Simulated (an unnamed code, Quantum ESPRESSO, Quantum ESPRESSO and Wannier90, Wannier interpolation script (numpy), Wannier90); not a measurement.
## free-standing square Rh monolayer, spacing 2.74 A: intrinsic Hall effects

How large a transverse current does the Berry curvature of free-standing square Rh monolayer, spacing 2.74 A drive, and how does it follow the filling?

Method: PBE, plane waves, spinors with spin–orbit coupling; Wannier interpolation, in Quantum ESPRESSO and Wannier90.

**1. Starting point**

The cell holds 1 atom: 1 Rh. Cell: a = 2.740 Å, b = 2.740 Å, c = 14.000 Å, α = 90.0°, β = 90.0°, γ = 90.0°. model lattice. Vacuum lies along c.

 

**2. SCF on spinors**

Without spin–orbit coupling the anomalous Hall conductivity of a collinear magnet vanishes, so the run uses two-component states. It also sets the energy scale for the windows of the Wannier step. With the coupling on, the direction of the moments lowers the symmetry and decides which components may be finite.

Starting order: parallel moments, majority spin along (0.00, 0.00, 1.00).

scf.in reads:

```
&control
  calculation = 'scf', prefix = 'w', outdir = './tmp', pseudo_dir = './pseudo'
/
&system
  ibrav = 0, nat = 1, ntyp = 1
  ecutwfc = 75
  occupations = 'smearing', smearing = 'fd', degauss = 0.003675
  nbnd = 29
  noncolin = .true., lspinorb = .true.
  starting_magnetization(1) = 0.088, angle1(1) = 0.0000, angle2(1) = 0.0000
/
&electrons
  conv_thr = 1e-09, mixing_beta = 0.4, mixing_mode = 'plain', electron_maxstep = 100
/
CELL_PARAMETERS angstrom
 2.74000000 0.00000000 0.00000000
 0.00000000 2.74000000 0.00000000
 0.00000000 0.00000000 14.00000000
ATOMIC_SPECIES
 Rh 1.0 Rh.upf
ATOMIC_POSITIONS crystal
 Rh 0.00000000 0.00000000 0.50000000
K_POINTS automatic
 8 8 1 0 0 0
```

The run is started by

```bash
$ OMP_NUM_THREADS=1 mpirun -n 2 pw.x -nk 2 -in scf.in > scf.out
```

The program printed:

```text
[excerpt: banner, timings and solver notes left out]
Program PWSCF v.7.5 starts
     bravais-lattice index     =            0
     lattice parameter (alat)  =       5.1778  a.u.
     unit-cell volume          =     709.2931 (a.u.)^3
     number of atoms/cell      =            1
     number of atomic types    =            1
     number of electrons       =        17.00
     number of Kohn-Sham states=           29
     kinetic-energy cutoff     =      75.0000  Ry
     charge density cutoff     =     300.0000  Ry
     scf convergence threshold =      1.0E-09
     mixing beta               =       0.4000
     number of iterations used =            8  plain     mixing
     Exchange-correlation= PBE
                           (   1   4   3   4   0   0   0)
     Noncollinear calculation with spin-orbit
     celldm(1)=   5.177850  celldm(2)=   0.000000  celldm(3)=   0.000000
     celldm(4)=   0.000000  celldm(5)=   0.000000  celldm(6)=   0.000000
     crystal axes: (cart. coord. in units of alat)
               a(1) = (   1.000000   0.000000   0.000000 )
               a(2) = (   0.000000   1.000000   0.000000 )
               a(3) = (   0.000000   0.000000   5.109489 )
     reciprocal axes: (cart. coord. in units 2 pi/alat)
               b(1) = (  1.000000  0.000000  0.000000 )
               b(2) = (  0.000000  1.000000  0.000000 )
               b(3) = (  0.000000  0.000000  0.195714 )
     PseudoPot. # 1 for Rh read from file:
     ./pseudo/Rh.upf
     Pseudo is Norm-conserving + core correction, Zval = 17.0
     Generated using ONCVPSP code by D. R. Hamann
     atomic species   valence    mass     pseudopotential
     Rh               17.00     1.00000     Rh( 1.00)
     16 Sym. Ops., with inversion, found
   Cartesian axes
     site n.     atom                  positions (alat units)
         1        Rh     tau(   1) = (   0.0000000   0.0000000   2.5547445  )
     number of k points=    15  Fermi-Dirac smearing, width (Ry)=  0.0037
                       cart. coord. in units 2pi/alat
        k(    1) = (   0.0000000   0.0000000   0.0000000), wk =   0.0156250
        k(    2) = (   0.0000000   0.1250000   0.0000000), wk =   0.0625000
        k(    3) = (   0.0000000   0.2500000   0.0000000), wk =   0.0625000
        k(    4) = (   0.0000000   0.3750000   0.0000000), wk =   0.0625000
        k(    5) = (   0.0000000  -0.5000000   0.0000000), wk =   0.0312500
        k(    6) = (   0.1250000   0.1250000   0.0000000), wk =   0.0625000
        k(    7) = (   0.1250000   0.2500000   0.0000000), wk =   0.1250000
        k(    8) = (   0.1250000   0.3750000   0.0000000), wk =   0.1250000
[... cut ...]
          k = 0.2500-0.5000 0.0000 (  7814 PWs)   bands (ev):
   -79.8589 -78.8201 -50.2371 -49.8710 -46.7040 -46.1921 -45.6679 -45.6656
    -4.5557  -4.1731  -3.6837  -3.2741  -3.1614  -3.0847  -2.3881  -2.2464
    -2.0142  -1.2860   2.8713   3.0995   3.9242   4.4131   6.6177   6.9966
     8.2866   8.3521   9.3053   9.3259   9.5200
          k = 0.3750 0.3750 0.0000 (  7790 PWs)   bands (ev):
   -79.8529 -78.8139 -50.2536 -49.8814 -46.7337 -46.1939 -45.7074 -45.6686
    -5.0327  -4.2075  -3.8560  -3.6155  -2.9564  -2.6721  -2.4999  -1.6365
    -1.4448  -0.9763   2.0451   2.3525   6.7573   6.9421   7.1053   7.2880
     8.7876   8.7897  10.1856  10.1870  10.2589
          k = 0.3750-0.5000 0.0000 (  7800 PWs)   bands (ev):
   -79.8487 -78.8095 -50.2665 -49.8896 -46.7550 -46.2010 -45.7289 -45.6693
    -5.2687  -4.4443  -3.9784  -3.6344  -3.0439  -2.6951  -2.4313  -1.3534
    -1.1315  -0.4342   4.4012   4.6407   4.6907   5.0222   8.3431   8.7512
     9.3894   9.4143  10.6751  10.7287  10.7681
          k =-0.5000-0.5000 0.0000 (  7804 PWs)   bands (ev):
   -79.8445 -78.8051 -50.2791 -49.8976 -46.7761 -46.2066 -45.7515 -45.6702
    -5.5254  -4.7084  -3.9574  -3.7889  -3.0128  -2.8162  -2.3559  -1.2188
    -0.3860   0.3788   5.1193   5.3140   5.5455   5.7373   9.2742   9.7258
     9.8890  10.2482  10.2489  10.3143  10.5133
     the Fermi energy is    -1.6253 ev
!    total energy              =    -234.39161265 Ry
     estimated scf accuracy    <          1.5E-10 Ry
     smearing contrib. (-TS)   =      -0.00113524 Ry
     internal energy E=F+TS    =    -234.39047742 Ry
     The total energy is F=E-TS. E is the sum of the following terms:
     one-electron contribution =    -551.78007233 Ry
     hartree contribution      =     274.06605494 Ry
     xc contribution           =     -37.62892292 Ry
     ewald contribution        =      80.95246290 Ry
     total magnetization       =    -0.00     0.00     1.40 Bohr mag/cell
     absolute magnetization    =     1.45 Bohr mag/cell
     convergence has been achieved in  12 iterations
     XML data file, charge density, pseudopotentials, collected wavefunctions
     Called by init_run:
     Called by electrons:
     Called by c_bands:
     Called by *egterg:
     Called by h_psi:
                                        0.00s GPU  (     421 calls)
     General routines
     Parallel routines
=------------------------------------------------------------------------------=
   JOB DONE.
=------------------------------------------------------------------------------=
=------------------------------------------------------------------------------=
   JOB DONE.
=------------------------------------------------------------------------------=
```

The job ended after 70 s (2 MPI ranks of Arm Neoverse V1, shared host).

Numbers from this step:

```
Fermi energy           : -1.625 eV
magnetization          : 0, 0, 1.4 μB
absolute magnetization : 1.45 μB
```

Spin moment in the sphere by atom:

```csv
atom,x (μB),y (μB),z (μB),size
Rh1,0.00,0.00,1.34,1.34
```

The run ends ferromagnetic, in the typed pattern.

**3. Reference path**

A path that lies mostly off the mesh serves as the test of the interpolation.

bands.in reads:

```
&control
  calculation = 'bands', prefix = 'w', outdir = './tmp', pseudo_dir = './pseudo', verbosity = 'low'
/
&system
  ibrav = 0, nat = 1, ntyp = 1
  ecutwfc = 75
  occupations = 'smearing', smearing = 'fd', degauss = 0.003675
  nbnd = 29
  noncolin = .true., lspinorb = .true.
  starting_magnetization(1) = 0.088, angle1(1) = 0.0000, angle2(1) = 0.0000
/
&electrons
  conv_thr = 1e-09, mixing_beta = 0.4, mixing_mode = 'plain', electron_maxstep = 100, diago_full_acc = .true.
/
CELL_PARAMETERS angstrom
 2.74000000 0.00000000 0.00000000
 0.00000000 2.74000000 0.00000000
 0.00000000 0.00000000 14.00000000
ATOMIC_SPECIES
 Rh 1.0 Rh.upf
ATOMIC_POSITIONS crystal
 Rh 0.00000000 0.00000000 0.50000000
K_POINTS crystal_b
4
 0.00000000 0.00000000 0.00000000 10
 0.00000000 0.50000000 0.00000000 10
 0.50000000 0.50000000 0.00000000 10
 0.00000000 0.00000000 0.00000000 10
```

The run is started by

```bash
$ OMP_NUM_THREADS=1 mpirun -n 2 pw.x -nk 2 -in bands.in > bands.out
```

The program printed:

```text
[excerpt: banner, timings and solver notes left out]
[banner, memory and clock lines left out]
     bravais-lattice index     =            0
     lattice parameter (alat)  =       5.1778  a.u.
     unit-cell volume          =     709.2931 (a.u.)^3
     number of atoms/cell      =            1
     number of atomic types    =            1
     number of electrons       =        17.00
     number of Kohn-Sham states=           29
     kinetic-energy cutoff     =      75.0000  Ry
     charge density cutoff     =     300.0000  Ry
     Exchange-correlation= PBE
[...]
-1.7671  -1.3530  -1.1152  -0.5246   0.3630   0.6029   3.3903   3.3969
     4.4762   4.4863   5.0436   5.1054   7.9757
          k = 0.0000 0.0000 0.0000 (  7761 PWs)   bands (ev):
   -79.9025 -78.8650 -50.1015 -49.7886 -46.4736 -46.1091 -45.6541 -45.4361
    -5.8136  -5.4980  -5.3404  -4.7702  -3.4096  -2.6235  -2.2291  -2.1640
    -1.6931  -1.2137  -1.0139  -0.4445   0.1481   0.3322   3.2936   3.3006
     4.3604   4.3737   4.9505   5.0132   7.8609
     XML data file, pseudopotentials, collected wavefunctions
                                        0.00s GPU  (    1060 calls)
                                        0.00s GPU  (    1060 calls)
```

It took 92 s on 2 MPI ranks.

**4. Non-self-consistent run**

This interface needs every point of a uniform mesh, without symmetry, and many empty states for the outer window.

nscf.in reads:

```
&control
  calculation = 'nscf', prefix = 'w', outdir = './tmp', pseudo_dir = './pseudo', verbosity = 'low'
/
&system
  ibrav = 0, nat = 1, ntyp = 1
  ecutwfc = 75
  occupations = 'smearing', smearing = 'fd', degauss = 0.003675
  nbnd = 89
  noncolin = .true., lspinorb = .true.
  starting_magnetization(1) = 0.088, angle1(1) = 0.0000, angle2(1) = 0.0000
  nosym = .true., noinv = .true.
/
&electrons
  conv_thr = 1e-09, mixing_beta = 0.4, mixing_mode = 'plain', electron_maxstep = 100, diago_full_acc = .true.
/
CELL_PARAMETERS angstrom
 2.74000000 0.00000000 0.00000000
 0.00000000 2.74000000 0.00000000
 0.00000000 0.00000000 14.00000000
ATOMIC_SPECIES
 Rh 1.0 Rh.upf
ATOMIC_POSITIONS crystal
 Rh 0.00000000 0.00000000 0.50000000
K_POINTS crystal
25
 0.0000000000 0.0000000000 0.0000000000 0.04000000
 0.0000000000 0.2000000000 0.0000000000 0.04000000
 0.0000000000 0.4000000000 0.0000000000 0.04000000
 ... (the rest of the uniform mesh)
```

The run is started by

```bash
$ OMP_NUM_THREADS=1 mpirun -n 2 pw.x -nk 2 -in nscf.in > nscf.out
```

The program printed:

```text
[excerpt: banner, timings and solver notes left out]
[banner, memory and clock lines left out]
     bravais-lattice index     =            0
     lattice parameter (alat)  =       5.1778  a.u.
     unit-cell volume          =     709.2931 (a.u.)^3
     number of atoms/cell      =            1
     number of atomic types    =            1
     number of electrons       =        17.00
     number of Kohn-Sham states=           89
     kinetic-energy cutoff     =      75.0000  Ry
     charge density cutoff     =     300.0000  Ry
[...]
21.0226  21.1086  21.3342  21.3786  21.5485  21.5637  21.5911  21.6107
    21.7285  21.7777  22.5984  22.6835  23.5624  23.8292  24.6506  24.9135
    25.0825  25.2670  26.0177  26.1068  26.2381  26.3601  27.2536  27.2635
    27.3346  27.3677  28.4286  28.5224  28.6102  28.7503  29.2406  29.3676
    29.4051
     the Fermi energy is    -1.6574 ev
     (compare with:    -1.6253 eV, computed in scf)
     XML data file, pseudopotentials, collected wavefunctions
                                        0.00s GPU  (     775 calls)
                                        0.00s GPU  (     775 calls)
```

The job ended after 5.6 min (2 MPI ranks).

**5. Overlaps, projections and spin matrices**

Overlaps between neighbouring points give spreads and the position operator; the spin matrices serve the spin current.

pw2wan.in reads:

```
&inputpp
  outdir = './tmp', prefix = 'w', seedname = 'w'
  write_mmn = .true., write_amn = .true., write_spn = .true., spn_formatted = .true.
/
```

The run is started by

```bash
$ OMP_NUM_THREADS=1 mpirun -n 2 pw2wannier90.x -in pw2wan.in > pw2wannier90.out
```

The program printed:

```text
[excerpt: banner, timings and solver notes left out]
[banner, memory and clock lines left out]
     Reading nscf_save data
     ./tmp/w.save/
     IMPORTANT: XC functional enforced from input :
     Exchange-correlation= PBE
                           (   1   4   3   4   0   0   0)
     Any further DFT definition will be discarded
     Please, verify this is what you really want
     Reading collected, re-writing distributed wavefunctions
      Spin CASE ( non-collinear )
  Wannier mode is: standalone
  -----------------
  *** Reading nnkp
  -----------------
[...]
0.000000    0.000000    2.554745  1  1  1    1.000000
[... cut ...]
  *** Compute  A projections
  Number of local k points =       25
  AMN calculated
  ---------------
  *** Compute  M
  ---------------
  Number of local k points =       25
  MMN calculated
  ------------------
  *** Compute  Spin
  ------------------
  Number of local k points =       25
  SPIN calculated
  *** Orbital terms are not computed
  *** SHC terms are not computed
  ----------------
  *** Write bands
  ----------------
  *** Plot info is not printed
  *** Parity info is not printed
  ------------
  *** Stop pp
  ------------
     Internal routines:
     Internal routines:
```

Run time: 42 s. Hardware: 2 MPI ranks; 84 s of CPU time.

**6. Wannier90**

The subspace is chosen for smoothness across the zone with the frozen states kept; with no localisation steps the functions are the projections of the trial orbitals on that subspace.

w.win reads:

```
num_wann = 18
num_bands = 81
exclude_bands = 1-8
dis_win_max = 26.57
dis_froz_max = 1.37
dis_num_iter = 40
dis_conv_tol = 1e-7
dis_mix_ratio = 0.8
num_iter = 0
conv_tol = 1e-6
conv_window = 4
num_print_cycles = 50
guiding_centres = true
spinors = true
spn_formatted = true
write_u_matrices = true
begin projections
f=0.000000,0.000000,0.500000:s;p;d
end projections
begin unit_cell_cart
ang
 2.74000000 0.00000000 0.00000000
 0.00000000 2.74000000 0.00000000
 0.00000000 0.00000000 14.00000000
end unit_cell_cart
begin atoms_frac
Rh 0.00000000 0.00000000 0.50000000
end atoms_frac
mp_grid = 5 5 1
begin kpoints
 0.0000000000 0.0000000000 0.0000000000
 0.0000000000 0.2000000000 0.0000000000
 0.0000000000 0.4000000000 0.0000000000
 ... (the rest of the uniform mesh)
end kpoints
```

The run is started by

```bash
$ OMP_NUM_THREADS=1 mpirun -n 2 wannier90.x w > wannier90.out
```

The program printed:

```text
[excerpt: banners, tables of k-points and intermediate centres left out]
                                    SYSTEM
                                    ------
                              Lattice Vectors (Ang)
                    a_1     2.740000   0.000000   0.000000
                    a_2     0.000000   2.740000   0.000000
                    a_3     0.000000   0.000000  14.000000
                   Unit Cell Volume:     105.10640  (Ang^3)
                        Reciprocal-Space Vectors (Ang^-1)
                    b_1     2.293133   0.000000   0.000000
                    b_2     0.000000   2.293133   0.000000
                    b_3     0.000000   0.000000   0.448799
 *----------------------------------------------------------------------------*
 |   Site       Fractional Coordinate          Cartesian Coordinate (Ang)     |
 +----------------------------------------------------------------------------+
 | rh   1   0.00000   0.00000   0.50000   |    0.00000   0.00000   7.00000    |
 *----------------------------------------------------------------------------*
                                ------------
                                K-POINT GRID
                                ------------
[... cut ...]
 Final State
  WF centre and spread    1  ( -0.000000, -0.000000,  7.000000 )     2.18241039
  WF centre and spread    2  (  0.000000, -0.000000,  7.000000 )     2.22982754
  WF centre and spread    3  ( -0.000000,  0.000000,  7.000000 )     2.51717809
  WF centre and spread    4  ( -0.000000,  0.000000,  7.000000 )     2.58756893
  WF centre and spread    5  ( -0.000000, -0.000000,  7.000000 )     2.59192451
  WF centre and spread    6  (  0.000000,  0.000000,  7.000000 )     2.64191994
  WF centre and spread    7  (  0.000000,  0.000000,  7.000000 )     2.59192451
  WF centre and spread    8  ( -0.000000,  0.000000,  7.000000 )     2.64191994
  WF centre and spread    9  (  0.000000, -0.000000,  7.000000 )     0.80984814
  WF centre and spread   10  (  0.000000, -0.000000,  7.000000 )     0.85188980
  WF centre and spread   11  ( -0.000000,  0.000000,  7.000000 )     0.82668510
  WF centre and spread   12  ( -0.000000, -0.000000,  7.000000 )     0.86706066
  WF centre and spread   13  ( -0.000000,  0.000000,  7.000000 )     0.82668510
  WF centre and spread   14  (  0.000000,  0.000000,  7.000000 )     0.86706066
  WF centre and spread   15  ( -0.000000,  0.000000,  7.000000 )     0.72001788
  WF centre and spread   16  (  0.000000, -0.000000,  7.000000 )     0.72752083
  WF centre and spread   17  (  0.000000,  0.000000,  7.000000 )     0.78861811
  WF centre and spread   18  ( -0.000000,  0.000000,  7.000000 )     0.82085833
  Sum of centres and spreads ( -0.000000,  0.000000,126.000000 )    28.09091848
         Spreads (Ang^2)       Omega I      =    17.406386731
        ================       Omega D      =     0.000646298
                               Omega OD     =    10.683885450
    Final Spread (Ang^2)       Omega Total  =    28.090918480
 Writing checkpoint file w.chk... done
 *---------------------------------------------------------------------------*
 |                               PLOTTING                                    |
 *---------------------------------------------------------------------------*
 *===========================================================================*
 *===========================================================================*
 All done: wannier90 exiting
```

Wannier90's subspace iteration was stopped at its cap, which is common practice; the check of the interpolation is the first test of the model.

This step gave:

```yaml
gauge_invariant_spread: 17.41 Å²
diagonal_spread: 6.46e-4 Å²
off_diagonal_spread: 10.68 Å²
total_spread: 28.09 Å²
```

[end of part 1 of 3]

[Logs and program files are shortened in this print: banners, set-up blocks, solver, clock and traceback lines can be left out without a mark of their own.]

[Logs are printed without paths, hosts, clocks, repeated set-up lines and the standing remarks that a program may print on its own settings, such as how far it seeks lower states.]

[Hosts, paths, dates, database ids (printed as entryN), source tags and the programs' standing remarks are cut or masked in the printed files.]

[Where a cell is said to come from a database of computed structures, the database is the Materials Project.]

[Lattice constants of own cells that a recipe calls measured were typed without a cited source.]
